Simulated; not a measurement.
# K on Au(111): change of the work function, part 5 of 5

How does K on the fcc site change the work function of Au(111) as the layer fills?

Plane-wave DFT, PBE, built-in PAW.

So far, work function, upper face (eV): step 2 (the clean slab) 5.16; step 4 (the covered slab, k-mesh 6×6×1, coverage 0.25 ML) 1.72; step 6 (the slab at 0.25 ML, atoms frozen) 1.72; step 7 (the substrate of the 0.25 ML cell alone) 5.20; step 8 (the adsorbate layer of the 0.25 ML cell alone) 2.46.

### Step 11. A changed input: scf.eigensolver.kind = "davidson"

System of this step: Au(111). The cell holds 4 atoms: 4 Au. Its edges and angles: a = 2.885 Å, b = 2.885 Å, c = 25.067 Å, α = 90.0°, β = 90.0°, γ = 60.0°. Vacuum lies along c.

Another changed input: it repeats the earlier run at 0 ML with scf.eigensolver.kind to davidson.

input.yaml

```yaml
crystal:
  lattice:
    - [2.8849956672, 0.0, 0.0]
    - [1.4424978336, 2.4984795376, 0.0]
    - [0.0, 0.0, 25.0667672949]
  atoms:
    - { symbol: Au, position: [0.0, 0.0, 0.3590411118] }
    - { symbol: Au, position: [0.3333333333, 0.3333333333, 0.4530137039] }
    - { symbol: Au, position: [0.6666666667, 0.6666666667, 0.5469862961] }
    - { symbol: Au, position: [0.0, 0.0, 0.6409588882] }
kpoints:
  mp_grid: { grid: [12, 12, 1] }
hamiltonian:
  xc: pbe
scf:
  occupations: { method: fermi_dirac, width: 0.1 }
  convergence: { dr2_threshold: 1.0e-08 }
  eigensolver: { kind: davidson }
efield:
  axis: 3
  dipole_correction: true
  ramp_position: 0.97
  ramp_width: 0.06
relax:
  f_tol: 0.02
  max_steps: 60
  constraints: [{ sites: [0, 1] }]
output:
  write_potential: true
  write_density: true
  volumetric_format: npy
```

The run is started by

```
$ dft run input.yaml --threads 4 --pin off --max-ram 12288MiB --backend cpu --events-out ev --progress --plain --runs-dir out
```

Numbers of over 12 decimals in the logs are rounded to 6 here.

Log:

```text
[...]
Crystal: 4 atoms, lattice volume = 180.684 Å³
Basis set: ecut = 420 eV, 3551 PW (Γ), exchange–correlation on 40×40×360 points (8 copies of the dense FFT grid, shifted against one another)
Bands: 46, of which v1, the nominal top of the filled ones, is band 38 counted from 1 (37 counted from 0)
Symmetry: 6 space group operations
k-points: 19 of 144 (time reversal used)
[...]
SCF iter   1: F=—  HF=-52596.653456 eV  |F-HF|=—  |Δ(HF+E_count)|=         —  Δρ=2.72e-3  dr2=1.92e-1  ethr=1.77e-3  p=0.000 e·Å  D=2.37e-14 V/Å  ΔV_dip=-0.00 eV  dr2_dipole=1.89e-10  V_vac-E_F(+/−)=4.66/4.66 eV  ⟨swp⟩=12.1  Hψ=3866  notcnv=0
[...]
SCF iter   8: F=-52596.638889 eV  HF=-52596.638889 eV  |F-HF|=5.17e-9  |Δ(HF+E_count)|=   1.41e-7  Δρ=8.09e-7  dr2=1.12e-9  ethr=2.68e-11  p=-0.000 e·Å  D=-2.05e-8 V/Å  ΔV_dip=0.00 eV  dr2_dipole=3.14e-13  V_vac-E_F(+/−)=5.09/5.09 eV  ⟨swp⟩=3.3  Hψ=2022  notcnv=0
SCF 1 converged in 8 iterations: F = -52596.638889 eV  dr2 = 1.12e-9
  Residual-converged pass: ⟨swp⟩=6.7  Hψ=4122  notcnv=0  max |occ|·‖R‖ = 9.9e-9 eV (tolerance 1.0e-8 eV)  dr2=1.16e-9  dr2_onsite=5.22e-11  max |Δocc| = 1.9e-9
[...]
relax step   1: F+E_penalty+E_count = -52596.63888925 eV  Δ(F+E_penalty+E_count) = +0.000e0 eV  max|allowed force component| = 4.529e-1 eV/Å  Δτ_max = 0.0000 Å  (8 SCF iters, accepted)
[...]
SCF iter   8: F=-52596.676800 eV  HF=-52596.676800 eV  |F-HF|=8.59e-9  |Δ(HF+E_count)|=   1.64e-7  Δρ=1.39e-6  dr2=9.74e-9  ethr=9.86e-11  p=-0.003 e·Å  D=-2.99e-3 V/Å  ΔV_dip=0.08 eV  dr2_dipole=5.50e-10  V_vac-E_F(+/−)=5.17/5.09 eV  ⟨swp⟩=3.2  Hψ=1909  notcnv=0
SCF 2 converged in 8 iterations: F = -52596.676800 eV  dr2 = 9.74e-9
[...]
relax step   2: F+E_penalty+E_count = -52596.67680008 eV  Δ(F+E_penalty+E_count) = -3.791e-2 eV  max|allowed force component| = 1.601e-1 eV/Å  Δτ_max = 0.1975 Å  (8 SCF iters, accepted)
SCF iter   1: F=—  HF=-52596.680268 eV  |F-HF|=—  |Δ(HF+E_count)|=         —  Δρ=1.48e-3  dr2=5.21e-3  ethr=5.13e-5  p=-0.003 e·Å  D=-2.99e-3 V/Å  ΔV_dip=0.08 eV  dr2_dipole=6.99e-4  V_vac-E_F(+/−)=5.16/5.09 eV  ⟨swp⟩=4.9  Hψ=3163  notcnv=0
[...]
SCF iter   7: F=-52596.679242 eV  HF=-52596.679242 eV  |F-HF|=6.76e-9  |Δ(HF+E_count)|=   2.16e-8  Δρ=1.28e-6  dr2=5.16e-9  ethr=1.71e-10  p=-0.003 e·Å  D=-2.77e-3 V/Å  ΔV_dip=0.07 eV  dr2_dipole=1.54e-9  V_vac-E_F(+/−)=5.16/5.09 eV  ⟨swp⟩=3.0  Hψ=1804  notcnv=0
SCF 3 converged in 7 iterations: F = -52596.679242 eV  dr2 = 5.16e-9
[...]
relax step   3: F+E_penalty+E_count = -52596.67924168 eV  Δ(F+E_penalty+E_count) = -2.442e-3 eV  max|allowed force component| = 3.339e-2 eV/Å  Δτ_max = 0.0445 Å  (7 SCF iters, accepted)
SCF iter   1: F=—  HF=-52596.679364 eV  |F-HF|=—  |Δ(HF+E_count)|=         —  Δρ=2.16e-4  dr2=1.33e-4  ethr=1.48e-6  p=-0.003 e·Å  D=-2.77e-3 V/Å  ΔV_dip=0.07 eV  dr2_dipole=2.43e-5  V_vac-E_F(+/−)=5.16/5.09 eV  ⟨swp⟩=4.8  Hψ=2881  notcnv=0
[...]
SCF iter   5: F=-52596.679345 eV  HF=-52596.679345 eV  |F-HF|=1.96e-8  |Δ(HF+E_count)|=  2.98e-10  Δρ=1.45e-6  dr2=3.65e-9  ethr=1.46e-10  p=-0.003 e·Å  D=-2.85e-3 V/Å  ΔV_dip=0.07 eV  dr2_dipole=7.51e-12  V_vac-E_F(+/−)=5.16/5.09 eV  ⟨swp⟩=3.0  Hψ=1967  notcnv=0
SCF 4 converged in 5 iterations: F = -52596.679345 eV  dr2 = 3.65e-9
[...]
relax step   4: F+E_penalty+E_count = -52596.67934504 eV  Δ(F+E_penalty+E_count) = -1.034e-4 eV  max|allowed force component| = 3.233e-4 eV/Å  Δτ_max = 0.0072 Å  (5 SCF iters, accepted)
[...]
SCF converged after 5 iterations
Free energy (F): -52596.679345 eV
[...]
Internal energy: -52596.616976 eV  (E = F + TS)
E sigma→0 (E₀):  -52596.648161 eV
Entropy (-TS):   -0.062369 eV (-15.592 meV/atom)
Fermi energy:    4.576780 eV
Dipole field:    D = -0.002841 V/Å  (p = -0.002837 e·Å, saw-weighted, corrected)
Work function:   Φ+ = 5.1609 eV   Φ− = 5.0897 eV
[...]
--- Forces (eV/Å), atoms counted from 1 ---
  atom   1  Au    -0.00000000     0.00000000    -0.46100700
  atom   2  Au     0.00000000    -0.00000000     0.46099829
  atom   3  Au     0.00000000    -0.00000000    -0.00029151
  atom   4  Au     0.00000000    -0.00000000     0.00032325
  max |Σ_I F_I| component: 2.30e-5 eV/Å
--- Band table (eV; the first three rows and the last of 19) ---
  k-point 0: bands = [... 34 lower, 1.7691, 2.2535, 2.2535, 2.5120, 2.5120, 3.2454, 4.5875, 8.8871, ... 4 higher]
  k-point 1: bands = [... 34 lower, 1.7913, 1.9875, 2.2470, 2.3346, 2.5176, 3.6533, 5.1813, 8.9999, ... 4 higher]
  k-point 2: bands = [... 34 lower, 1.7371, 1.7451, 2.2250, 2.5296, 2.6213, 4.3338, 6.3960, 9.3547, ... 4 higher]
  k-point 18: bands = [... 34 lower, 2.3516, 2.3787, 7.4935, 7.5162, 7.5524, 8.1112, 9.4210, 9.4522, ... 4 higher]
--- Relaxed structure (4 steps of the walk, 4 accepted, 0 SCFs on fresh bases) ---
  F+E_penalty+E_count = -52596.67934504 eV   max|allowed force component| = 3.233e-4 eV/Å
  atoms:
    - { symbol: Au, position: [0.0, 0.0, 0.359041] }
    - { symbol: Au, position: [0.333333, 0.333333, 0.453014] }
    - { symbol: Au, position: [0.666667, 0.666667, 0.550234] }
    - { symbol: Au, position: [1.4451598005320875e-17, 0, 0.649948] }
```

It took 16 s on 4 threads of Arm Neoverse V2, shared host; peak memory 0.5 GiB.

Relaxation path:

```csv
step,energy less that of the first step (eV),largest force component (eV/Å)
1,0.0000,0.4529
2,-0.0379,0.1601
3,-0.0404,0.0334
4,-0.0405,0.0003
```

The run keeps the 6 symmetry operations that it works with, so distortions that break them were not tested.

The atoms that moved most (Å):

```csv
atom,dx,dy,dz,length
Au4,0.000,0.000,0.225,0.225
Au3,0.000,0.000,0.081,0.081
```

The relaxed structure:

```cif
data_structure
_symmetry_space_group_name_H-M 'P 1'
_symmetry_Int_Tables_number 1
_cell_length_a 2.8850
_cell_length_b 2.8850
_cell_length_c 25.0668
_cell_angle_alpha 90.000
_cell_angle_beta 90.000
_cell_angle_gamma 60.000
_cell_volume 180.68
loop_
_atom_site_label
_atom_site_type_symbol
_atom_site_fract_x
_atom_site_fract_y
_atom_site_fract_z
_atom_site_occupancy
Au1 Au 0.00000 0.00000 0.35904 1
Au2 Au 0.33333 0.33333 0.45301 1
Au3 Au 0.66667 0.66667 0.55023 1
Au4 Au 0.00000 0.00000 0.64995 1
```

This step gave:

```yaml
energy_at_zero_smearing: -52596.6482 eV
work_function_upper_face: 5.161 eV
work_function_lower_face: 5.090 eV
dipole_along_the_normal: -0.002837 e·Å
step_between_the_vacuum_levels: 0.07122 eV
```

```
                      quantity   this run  earlier run  difference
work function, upper face (eV)      5.161        5.161     -2.1e-4
work function, lower face (eV)      5.090        5.089      2.9e-4
 dipole along the normal (e·Å)  -0.002837    -0.002857      2.0e-5
```

Nothing in the table moves by 0.01 in its unit (for the dipole 0.5 % and 5e-5 e·Å). The run took 28 SCF cycles against 29.

From the first step to the last the energy fell by 0.040 eV, and the largest move was 0.23 Å (Au4). Judged within 0.08 Å, the space group went from P-3m1 to P3m1.

### Step 12. Outcome

| Quantity | Value |
| --- | --- |
| work function of the clean face | 5.16 eV |
| work function at 0.11 ML | 2.19 eV |
| work function at 0.25 ML | 1.72 eV |
| dipole per adsorbate at 0.11 ML, positive end outwards | 5.14 D |
| step of the potential from the moved charge at 0.25 ML, upper less lower side, atoms held | -3.55 eV |

In words: K lowers the work function of Au(111) at the lowest coverage, by 2.97 eV: the adsorbate layer has its positive end outwards. The slab has 4 layers, at the tabulated experimental lattice constant, one starting site was run, and quantum-size effects of a slab this thin can reach one or two tenths of an eV.

[Logs are printed without paths, hosts, clocks, repeated set-up lines and the standing remarks that a program may print on its own settings, such as how far it seeks lower states.]

[Hosts, paths, dates, database ids (printed as entryN), source tags and the programs' standing remarks are cut or masked in the printed files.]

[Maps of the electrostatic potential energy from the program leave out the sawtooth potential of an applied field or a dipole correction, so their vacuum need not be flat; planar profiles and work functions include it.]
